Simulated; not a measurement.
An input for the program (MoSTe/MoSTe/MoSTe (multilayer of trigonal-prismatic sheets)):

```yaml
crystal:
  lattice:
    - [3.3235401426, 0.0, 0.0]
    - [-1.6617700713, 2.878270194, 0.0]
    - [0.0, 0.0, 55.7]
  atoms:
    - { symbol: Mo, position: [0.3333333333, 0.6666666667, 0.3885710431] }
    - { symbol: S, position: [0.6666666667, 0.3333333333, 0.4150624633] }
    - { symbol: Te, position: [0.6666666667, 0.3333333333, 0.3541697528] }
    - { symbol: Mo, position: [0.6666666667, 0.3333333333, 0.5039961689] }
    - { symbol: S, position: [0.3333333333, 0.6666666667, 0.5304635481] }
    - { symbol: Te, position: [0.3333333333, 0.6666666667, 0.4696143607] }
    - { symbol: Mo, position: [0.3333333333, 0.6666666667, 0.6194566304] }
    - { symbol: S, position: [0.6666666667, 0.3333333333, 0.6458302472] }
    - { symbol: Te, position: [0.6666666667, 0.3333333333, 0.5850137538] }
  periodic: [true, true, false]
kpoints:
  mp_grid: { grid: [3, 3, 1] }
hamiltonian:
  xc: hse06
  pseudopotentials: { kind: paw, paw: { folder: soft_1 } }
scf:
  occupations: { method: fermi_dirac, width: 0.03 }
  n_extra_bands: 7
output:
  eigenvalues: true
```

```sh
dft run input.yaml --threads 8 --pin off --max-ram 17510MiB --backend cpu --events-out ev --progress --plain --runs-dir out
```

Q: How long will it take on 8 threads of Arm Neoverse N1, shared host, and how much memory?

It took 2 min; on shared hardware allow 60 s to 4 min. Peak host memory was 4.1 GiB. The sizes that set the cost: 10567 plane waves a state, 3 irreducible k points and 109 SCF cycles.

Exact exchange couples every pair of k points and filled bands, so it costs far more than a semilocal run.

[Paths, hosts, dates, memory and timing lines, banners, echoed tables and standing remarks are left out of the program output.]

[Logs are printed without paths, hosts, clocks, repeated set-up lines and the standing remarks that a program may print on its own settings, such as how far it seeks lower states.]

[Runs of the session that timed out or met a known fault of the program may be left out.]

[Cells called generated may have been cut or substituted from an entry of the Crystallography Open Database or the Materials Project.]

[Hosts, paths, dates, database ids (printed as entryN), source tags and the programs' standing remarks are cut or masked in the printed files.]
